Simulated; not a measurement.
# Alpha-In2S3 ferroelectric layer monolayer in a perpendicular field, part 2 of 4

What dipole does a perpendicular field induce in the alpha-In2S3 ferroelectric layer monolayer, and does the gap follow? A positive field points along +c.

Plane-wave DFT, LDA, built-in PAW (set soft_1); PAW set soft_1 (the session's first sound run).

So far. Step 2 (Relaxation): The lattice constant a goes from 3.940 to 3.823 Å.

### 3. Atoms held, field 0

A sawtooth potential applies the field, turning back in the middle of the vacuum. With the dipole correction the typed value is the field outside the slab. The induced dipole is small, so the SCF threshold is tight.

The cell differs from the one that the last finished run ended in (c 44.225 → 24.306 Å).

File input.yaml:

```yaml
crystal:
  lattice:
    - [3.8228032446, 0.0, 0.0]
    - [-1.9114016223, 3.3106447235, 0.0]
    - [0.0, 0.0, 24.3056363423]
  atoms:
    - { symbol: S, position: [0.0, 0.0, 0.3702844835] }
    - { symbol: In, position: [0.3333333333, 0.6666666667, 0.4174191606] }
    - { symbol: S, position: [0.3333333333, 0.6666666667, 0.5148935908] }
    - { symbol: In, position: [0.6666666667, 0.3333333333, 0.5802024844] }
    - { symbol: S, position: [0.0, 0.0, 0.6297155165] }
kpoints:
  mp_grid: { grid: [12, 12, 1] }
  band_path:
    path: [[0, 0, 0], [0.5, 0, 0], [0.33333333, 0.33333333, 0], [0, 0, 0]]
    npoints: 16
hamiltonian:
  xc: lda
  pseudopotentials: { kind: paw, paw: { folder: soft_1 }, xc_functional: pbe }
scf:
  occupations: { method: fermi_dirac, width: 0.02585 }
  convergence: { dr2_threshold: 1.0e-10 }
efield:
  axis: 3
  dipole_correction: true
  ramp_position: 0.97
  ramp_width: 0.06
  amplitude: 0
output:
  dos: { projected: true, e_range: [-6, 5] }
  bader: true
  write_potential: true
  write_density: true
  volumetric_format: npy
  elf: true
```

Launch:

```console
dft run input.yaml --threads 4 --pin off --max-ram 6144MiB --backend cpu --events-out ev --progress --plain --runs-dir out
```

Numbers of over 12 decimals in the logs are rounded to 6 here.

Log:

```text
[...]
Crystal: 5 atoms, lattice volume = 307.611 Å³
Basis set: ecut = 420 eV, 5985 PW (Γ)
Bands: 27, of which v1, the nominal top of the filled ones, is band 22 counted from 1 (21 counted from 0)
Symmetry: 6 space group operations
[...]
k-points: 19 of 144 (time reversal used)
[...]
SCF iter   1: F=—  HF=-13526.856869 eV  |F-HF|=—  |Δ(HF+E_count)|=         —  Δρ=2.50e-2  dr2=4.17e0  ethr=3.10e-3  p=0.000 e·Å  D=9.75e-8 V/Å  ΔV_dip=-0.00 eV  dr2_dipole=2.39e-1  V_vac-E_F(+/−)=6.64/6.64 eV  ⟨swp⟩=12.9  Hψ=3571  notcnv=0
efield: sawtooth ramp at fractional position 0.9700 (set: `efield.ramp_position`, or a place that a band, a saddle search or an elastic batch's reference lends), width 0.0600; the density the first Hamiltonian is built on has a dipole p = 0.000 e·Å; the dipole correction subtracts the counter field D = 9.75e-8 V/Å, which shifts the + side's vacuum level by -0.00 eV against the − side's; the planar-averaged density in the ramp window peaks in size at 7.3e-7 e/Å³
[...]
SCF iter   2: F=—  HF=-13525.822584 eV  |F-HF|=—  |Δ(HF+E_count)|=    1.03e0  Δρ=1.17e-2  dr2=1.68e0  ethr=3.10e-3  p=-0.213 e·Å  D=-1.25e-1 V/Å  ΔV_dip=3.04 eV  dr2_dipole=4.97e-1  V_vac-E_F(+/−)=7.64/4.60 eV  ⟨swp⟩=3.8  Hψ=1266  notcnv=0  defer=19
[...]
SCF iter  13: F=-13525.605572 eV  HF=-13525.605572 eV  |F-HF|=2.36e-11  |Δ(HF+E_count)|=  1.64e-11  Δρ=2.41e-8  dr2=3.19e-12  ethr=1.00e-12  p=-0.106 e·Å  D=-6.26e-2 V/Å  ΔV_dip=1.52 eV  dr2_dipole=2.58e-13  V_vac-E_F(+/−)=6.57/5.04 eV  ⟨swp⟩=2.1  Hψ=922  notcnv=0
SCF 1 converged in 13 iterations: F = -13525.605572 eV  dr2 = 3.19e-12
[...]
NSCF: frozen V_eff on 49 k-points
efield: sawtooth ramp at fractional position 0.9700 (kept from the solve that this one continues, or follows in the run), width 0.0600; the density the first Hamiltonian is built on has a dipole p = -0.106 e·Å; the dipole correction subtracts the counter field D = -6.26e-2 V/Å, which shifts the + side's vacuum level by +1.52 eV against the − side's; the planar-averaged density in the ramp window peaks in size at 7.9e-7 e/Å³
[...]
SCF converged after 13 iterations
Free energy (F): -13525.605572 eV
[...]
Internal energy: -13525.605572 eV  (E = F + TS)
E sigma→0 (E₀):  -13525.605572 eV
Fermi energy:    -0.989348 eV
Dipole field:    D = -0.062583 V/Å  (p = -0.106389 e·Å, saw-weighted, corrected)
Work function:   Φ+ = 6.5650 eV   Φ− = 5.0439 eV
Levels:          The Fermi level and band energies are counted from a zero that moves with the ramp; work functions are not
[...]
--- Band table (eV; the first three rows and the last of 19) ---
  k-point 0: bands = [... 18 lower, -2.0748, -2.0748, -1.6325, -1.6325, -0.4505, 1.1782, 2.4755, 3.5457, ... 1 higher]
  k-point 1: bands = [... 18 lower, -2.2969, -2.2241, -1.8914, -1.6021, -0.1150, 1.4894, 2.7870, 3.2195, ... 1 higher]
  k-point 2: bands = [... 18 lower, -2.6346, -2.5423, -2.1855, -1.5925, 0.4402, 1.8284, 2.5908, 3.4318, ... 1 higher]
  k-point 18: bands = [... 18 lower, -3.9731, -3.8284, -3.0946, -1.8648, 1.1477, 1.4761, 2.8363, 3.6149, ... 1 higher]
--- Bader charges: 5 sites ---
  site symbol  charge [e]  shift [e]
     0      S     -0.7593     0.0005
     1     In      1.1061     0.0015
     2      S     -0.8387     0.0005
     3     In      1.2253     0.0002
     4      S     -0.7334     0.0002
  estimated error of the sums over rays = 5.3e-4 e
```

Wall time 21 s (4 threads of Arm Neoverse V1, shared host); peak memory 0.63 GiB.

Numbers from this step:

| Quantity | Value |
| --- | --- |
| gap on the k-mesh | 1.142 eV |
| dipole along the normal | -0.1064 e·Å |
| gap along the path | 1.140 eV |
| smallest direct gap along the path | 1.182 eV |
| step between the vacuum levels | 1.521 eV |
| ionisation energy, upper face | 7.166 eV |
| electron affinity, upper face | 6.026 eV |
| ionisation energy, lower face | 5.645 eV |
| gap, the smaller of path and mesh | 1.140 eV |

Running mean over a fixed 2.6 Å (it still follows the layers) of the planar mean; the ramp of the sawtooth is left out. Electron's electrostatic potential energy less the Fermi level against z:

z (Å), electron's electrostatic potential energy less the Fermi level (eV) and a bar from the least value:
```
        3       5.04 ##########################
        4       5.04 ##########################
        5       5.04 ##########################
        6       5.02 ##########################
        7       4.52 #########################
        8       0.70 ################
        9      -4.62 ####
       10      -6.25 
       11      -3.05 #######
       12      -1.42 ###########
       13      -3.84 ######
       14      -5.56 ##
       15      -4.36 ####
       16       0.70 ################
       17       5.30 ###########################
       18       6.51 ##############################
       19       6.56 ##############################
       20       6.56 ##############################
       21       6.57 ##############################
```

The density of states has structure finer than the step of the table below, so its rows give means over 0.25 eV, whole bins alone (the curve runs from -6 to 2.52 eV). Peaks (eV: height): -5.920: 10.1, -4.260: 15.6, -3.630: 6.69, -2.990: 8.88, -1.230: 12.1, -0.900: 14.2, 2.160: 6.68.

Table of density of states by energy, zero at the Fermi level of the run, which the smearing sets inside the gap; means over each step:

```
energy (eV)  density of states (states/eV a cell)
      -5.75                                  1.86
      -5.50                                  1.02
      -5.25                                 0.727
      -5.00                                 0.608
      -4.75                                 0.881
      -4.50                                  1.13
      -4.25                                  6.12
      -4.00                                  2.98
      -3.75                                  3.59
      -3.50                                  3.79
      -3.25                                  2.71
      -3.00                                  4.25
      -2.75                                  4.34
      -2.50                                  4.43
      -2.25                                  2.81
      -2.00                                  2.48
      -1.75                                  2.46
      -1.50                                  2.75
      -1.25                                  4.58
      -1.00                                  4.51
      -0.75                                  4.12
      -0.50                                 0.235
      -0.25                                     0
       0.00                                     0
       0.25                                     0
       0.50                                0.0114
       0.75                                 0.155
       1.00                                 0.223
       1.25                                 0.299
       1.50                                  1.45
       1.75                                  2.37
       2.00                                  3.16
       2.25                                  4.33
```

Projected DOS per atom over height of the atomic layer and energy from the Fermi level. Layers: S In S In S from below.

Ten even steps from '_' (0.00 states/eV) to '@' (2.64 states/eV), each cell a mean:
```
::==..::..
::==......
..::______
__________
__________
__________
__________
__________
____**__@@
____==__%%
____--__==
..__--__--
--__==..--
**__==..::
**........
**..--..::
==..::....
==::++::::
..________
__________
______..__
____..--::
```
Columns: height of the atomic layer (Å) from 9 to 15.3 (not evenly spaced); rows upwards: energy from the Fermi level (eV) from -5.96 to 2.5.

Electronic bands along the path, in eV, zero at the Fermi level of the run, which the smearing sets inside the gap:

```
  point  band 19  band 20  band 21  band 22  band 23  band 24  band 25  band 26
      Γ    -1.09    -1.09    -0.64    -0.64     0.54     2.17     3.46     4.54
halfway    -2.08    -1.90    -1.23    -0.64     1.71     2.51     3.23     4.66
      M    -2.69    -2.48    -1.20    -0.77     1.37     1.84     2.56     4.55
halfway    -2.88    -2.65    -1.64    -0.91     2.03     2.17     3.31     4.60
      K    -2.98    -2.84    -2.11    -0.88     2.14     2.47     3.83     4.60
halfway    -2.80    -1.62    -1.28    -1.02     2.09     2.73     3.63     4.20
      Γ    -1.09    -1.09    -0.64    -0.64     0.54     2.17     3.46     4.54
```

Electrostatic potential energy in the ca plane at fractional y = 0.667, with atoms of In and S within 0.2 Å of it. With pseudopotentials it is smooth inside the atoms' cores, unlike the true potential.

Values in eV, 6 rows by 16 columns, each cell a mean:
```
  5   5   5   5   4   4   3  -1   0   2   3   2  -5  -3   2   5
  5   5   5   5   4   4   3  -1  -1   1   3   1  -4  -2   2   5
  5   5   5   5   4   4   4  -1 -19 -10  -6 -10   0   2   4   5
  5   5   5   5   4   4   3  -6 -37 -26 -25 -32   0   3   4   5
  5   5   5   5   4   4   3  -5 -35 -23 -21 -28   0   3   4   5
  5   5   5   5   4   4   3   0 -11  -5  -1  -4  -1   1   3   5
```
Columns run along c (16.0 Å, from fractional 0.06 to 0.72 of the cell; values clipped at the 3rd and 97th percentile), rows up along a (3.8 Å). Atoms in or near the plane, at fractional coordinates: In at (0.42, 0.33), S at (0.51, 0.33).

ELF in the ca plane at fractional y = 0.667, with atoms of In and S within 0.2 Å of it. It is the smooth field of the valence electrons, not physical close to the nuclei.

Ten even steps from '0' (0.00) to '9' (0.87), each cell a mean:
```
00000000000000012467776421001232112247876531
00000000000000013578877521000001112257887531
00000000000000002467776421112343212247776421
00000000000000000234543222236898521235553210
00000000000000000011222222258999841111111000
00000000000000000000121001268636962000000000
00000000000000000000121000268302872000000000
00000000000000000001122001268747962000000000
00000000000000000012322222258999841122221000
00000000000000001245553222235787421245554310
```
Columns run along c (16.0 Å, from fractional 0.06 to 0.72 of the cell), rows up along a (3.8 Å). Atoms in or near the plane, at fractional coordinates: In at (0.42, 0.33), S at (0.51, 0.33).

Valence density in the ca plane at fractional y = 0.667, with atoms of In and S within 0.2 Å of it. It is the smooth field of the valence electrons, not physical close to the nuclei.

Ten steps, logarithmic in the rise over the least value, from '0' (0.00 × 1e0 e/Å³) to '9' (9.35 × 1e0 e/Å³), each cell a mean:
```
00000000000000000012232211001111122333321000
00000000000000000012332211000011123333321000
00000000000000000012232211001111222333321000
00000000000000000001223332112333222222211000
00000000000000000001124665333455421111100000
00000000000000000000137897444555431100000000
00000000000000000000147998545534531000000000
00000000000000000000136887434555431100000000
00000000000000000001124554323444321111110000
00000000000000000011223322112233222222211000
```
Columns run along c (16.0 Å, from fractional 0.06 to 0.72 of the cell), rows up along a (3.8 Å). Atoms in or near the plane, at fractional coordinates: In at (0.42, 0.33), S at (0.51, 0.33).

The gap is 1.14 eV, with the valence edge 7.17 eV and the conduction edge 6.03 eV under the upper vacuum level.

### 4. Atoms held, field 0.1 V/Å

input.yaml, as its differences from that of step 3:

```diff
@@ -25,8 +25,6 @@
   dipole_correction: true
-  ramp_position: 0.97
-  ramp_width: 0.06
-  amplitude: 0
+  ramp_position: 0.9486
+  ramp_width: 0.1029
+  amplitude: 0.1
 output:
-  dos: { projected: true, e_range: [-6, 5] }
-  bader: true
   write_potential: true
@@ -34,2 +32 @@
   volumetric_format: npy
-  elf: true
```

Log:

```text
[...]
Crystal: 5 atoms, lattice volume = 307.611 Å³
Basis set: ecut = 420 eV, 5985 PW (Γ)
Bands: 27, of which v1, the nominal top of the filled ones, is band 22 counted from 1 (21 counted from 0)
Symmetry: 6 space group operations
[...]
k-points: 19 of 144 (time reversal used)
[...]
k-point 0: bands = [... 18 lower, -2.0684, -2.0684, -1.6103, -1.6103, -0.4705, 1.1921, 2.4885, 3.3516, ... 1 higher]
  k-point 1: bands = [... 18 lower, -2.2792, -2.2151, -1.8732, -1.5826, -0.1354, 1.5021, 2.7946, 3.1831, ... 1 higher]
  k-point 2: bands = [... 18 lower, -2.6247, -2.5309, -2.1639, -1.5757, 0.4204, 1.8383, 2.5725, 3.4320, ... 1 higher]
  k-point 18: bands = [... 18 lower, -3.9611, -3.8448, -3.0804, -1.8426, 1.1435, 1.4608, 2.8334, 3.6034, ... 1 higher]
[key lines of the parts left out:]
SCF converged after 14 iterations
Free energy (F): -13525.597656 eV
Fermi energy:    -0.990457 eV
Dipole field:    D = -0.030540 V/Å  (p = -0.051917 e·Å, saw-weighted, corrected)
```

Run time: 12 s. Hardware: 4 threads; peak memory 0.56 GiB; 45 s of CPU time.

The dipole is -0.0519 e·Å, 0.0545 e·Å from its value without field, and the gap 1.102 eV.

### 5. Atoms held, field -0.1 V/Å

input.yaml, as its differences from that of step 4:

```diff
@@ -27,3 +27,3 @@
   ramp_width: 0.1029
-  amplitude: 0.1
+  amplitude: -0.1
 output:
```

Log:

```text
[...]
Crystal: 5 atoms, lattice volume = 307.611 Å³
Basis set: ecut = 420 eV, 5985 PW (Γ)
Bands: 27, of which v1, the nominal top of the filled ones, is band 22 counted from 1 (21 counted from 0)
Symmetry: 6 space group operations
[...]
k-points: 19 of 144 (time reversal used)
[...]
k-point 0: bands = [... 18 lower, -2.0825, -2.0825, -1.6555, -1.6555, -0.4316, 1.1632, 2.4612, 3.6516, ... 1 higher]
  k-point 1: bands = [... 18 lower, -2.3159, -2.2345, -1.9102, -1.6223, -0.0957, 1.4755, 2.7762, 3.2429, ... 1 higher]
  k-point 2: bands = [... 18 lower, -2.6449, -2.5548, -2.2080, -1.6101, 0.4589, 1.8171, 2.6074, 3.4240, ... 1 higher]
  k-point 18: bands = [... 18 lower, -3.9860, -3.8118, -3.1097, -1.8880, 1.1505, 1.4904, 2.8387, 3.6252, ... 1 higher]
[key lines of the parts left out:]
SCF converged after 12 iterations
Free energy (F): -13525.618933 eV
Fermi energy:    -0.989118 eV
Dipole field:    D = -0.094602 V/Å  (p = -0.160820 e·Å, saw-weighted, corrected)
```

The job ended after 11 s (4 threads; peak memory 0.56 GiB; 43 s of CPU time).

The dipole is -0.161 e·Å, -0.0544 e·Å from its value without field, and the gap 1.177 eV.

### 6. Atoms held, field 0.2 V/Å

input.yaml, as its differences from that of step 5:

```diff
@@ -27,3 +27,3 @@
   ramp_width: 0.1029
-  amplitude: -0.1
+  amplitude: 0.2
 output:
```

Log:

```text
[...]
Crystal: 5 atoms, lattice volume = 307.611 Å³
Basis set: ecut = 420 eV, 5985 PW (Γ)
Bands: 27, of which v1, the nominal top of the filled ones, is band 22 counted from 1 (21 counted from 0)
Symmetry: 6 space group operations
[...]
k-points: 19 of 144 (time reversal used)
[...]
k-point 0: bands = [... 18 lower, -2.0630, -2.0630, -1.5888, -1.5888, -0.4913, 1.2052, 2.4998, 3.0726, ... 1 higher]
  k-point 1: bands = [... 18 lower, -2.2628, -2.2071, -1.8554, -1.5638, -0.1567, 1.5140, 2.7949, 3.0893, ... 1 higher]
  k-point 2: bands = [... 18 lower, -2.6151, -2.5205, -2.1430, -1.5596, 0.3996, 1.8469, 2.5520, 3.3738, ... 1 higher]
  k-point 18: bands = [... 18 lower, -3.9498, -3.8609, -3.0669, -1.8211, 1.1382, 1.4449, 2.8300, 3.5908, ... 1 higher]
[key lines of the parts left out:]
SCF converged after 14 iterations
Free energy (F): -13525.595190 eV
Fermi energy:    -0.992232 eV
Dipole field:    D = 0.001537 V/Å  (p = 0.002613 e·Å, saw-weighted, corrected)
```

The job ended after 12 s (4 threads; peak memory 0.56 GiB).

The dipole is 0.00261 e·Å, 0.109 e·Å from its value without field, and the gap 1.064 eV.

### 7. Single point, field -0.2 V/Å

input.yaml, as its differences from that of step 6:

```diff
@@ -27,3 +27,3 @@
   ramp_width: 0.1029
-  amplitude: 0.2
+  amplitude: -0.2
 output:
```

Log:

```text
[...]
Crystal: 5 atoms, lattice volume = 307.611 Å³
Basis set: ecut = 420 eV, 5985 PW (Γ)
Bands: 27, of which v1, the nominal top of the filled ones, is band 22 counted from 1 (21 counted from 0)
Symmetry: 6 space group operations
[...]
k-points: 19 of 144 (time reversal used)
[...]
k-point 0: bands = [... 18 lower, -2.0913, -2.0913, -1.6791, -1.6791, -0.4135, 1.1474, 2.4459, 3.7047, ... 1 higher]
  k-point 1: bands = [... 18 lower, -2.3361, -2.2459, -1.9295, -1.6430, -0.0773, 1.4607, 2.7636, 3.2614, ... 1 higher]
  k-point 2: bands = [... 18 lower, -2.6555, -2.5683, -2.2312, -1.6283, 0.4766, 1.8047, 2.6227, 3.4132, ... 1 higher]
  k-point 18: bands = [... 18 lower, -3.9996, -3.7949, -3.1254, -1.9118, 1.1522, 1.5041, 2.8407, 3.6345, ... 1 higher]
[key lines of the parts left out:]
SCF converged after 12 iterations
Free energy (F): -13525.637735 eV
Fermi energy:    -0.989539 eV
Dipole field:    D = -0.126599 V/Å  (p = -0.215213 e·Å, saw-weighted, corrected)
```

The job ended after 11 s (4 threads; peak memory 0.56 GiB).

The dipole is -0.215 e·Å, -0.109 e·Å from its value without field, and the gap 1.213 eV.

### 8. Atoms held, field 0.35 V/Å

input.yaml, as its differences from that of step 7:

```diff
@@ -25,6 +25,8 @@
   dipole_correction: true
-  ramp_position: 0.9486
-  ramp_width: 0.1029
-  amplitude: -0.2
+  ramp_position: 0.9245
+  ramp_width: 0.1511
+  amplitude: 0.35
 output:
+  dos: { projected: true, e_range: [-6, 5] }
+  bader: true
   write_potential: true
@@ -32 +34,2 @@
   volumetric_format: npy
+  elf: true
```

Log:

```text
[...]
Crystal: 5 atoms, lattice volume = 307.611 Å³
Basis set: ecut = 420 eV, 5985 PW (Γ)
Bands: 27, of which v1, the nominal top of the filled ones, is band 22 counted from 1 (21 counted from 0)
Symmetry: 6 space group operations
[...]
k-points: 19 of 144 (time reversal used)
[...]
k-point 18: bands = [... 18 lower, -3.9344, -3.8843, -3.0480, -1.7904, 1.1279, 1.4195, 2.8238, 3.5697, ... 1 higher]
--- Bader charges: 5 sites ---
  site symbol  charge [e]  shift [e]
     0      S     -0.7786     0.0005
     1     In      1.1035     0.0014
     2      S     -0.8348     0.0005
     3     In      1.2223     0.0002
     4      S     -0.7124     0.0002
  estimated error of the sums over rays = 5.2e-4 e
[key lines of the parts left out:]
SCF converged after 13 iterations
Free energy (F): -13525.601724 eV
Fermi energy:    -0.996321 eV
Dipole field:    D = 0.049725 V/Å  (p = 0.084530 e·Å, saw-weighted, corrected)
```

Wall time 22 s (4 threads); peak memory 0.61 GiB; 85 s of CPU time.

The dipole is 0.0845 e·Å, 0.191 e·Å from its value without field, and the gap 1.006 eV.

(Part 2 of 4 ends here.)

[Logs are printed without paths, hosts, clocks, repeated set-up lines and the standing remarks that a program may print on its own settings, such as how far it seeks lower states.]

[Hosts, paths, dates, database ids (printed as entryN), source tags and the programs' standing remarks are cut or masked in the printed files.]

[Maps of the electrostatic potential energy from the program leave out the sawtooth potential of an applied field or a dipole correction, so their vacuum need not be flat; planar profiles and work functions include it.]

[The density of states shown here was stored with 400 of the rows of the run's finer table, so its peaks can read low, often by over a quarter, or be missed, and its means over a window can be off by a tenth or more.]
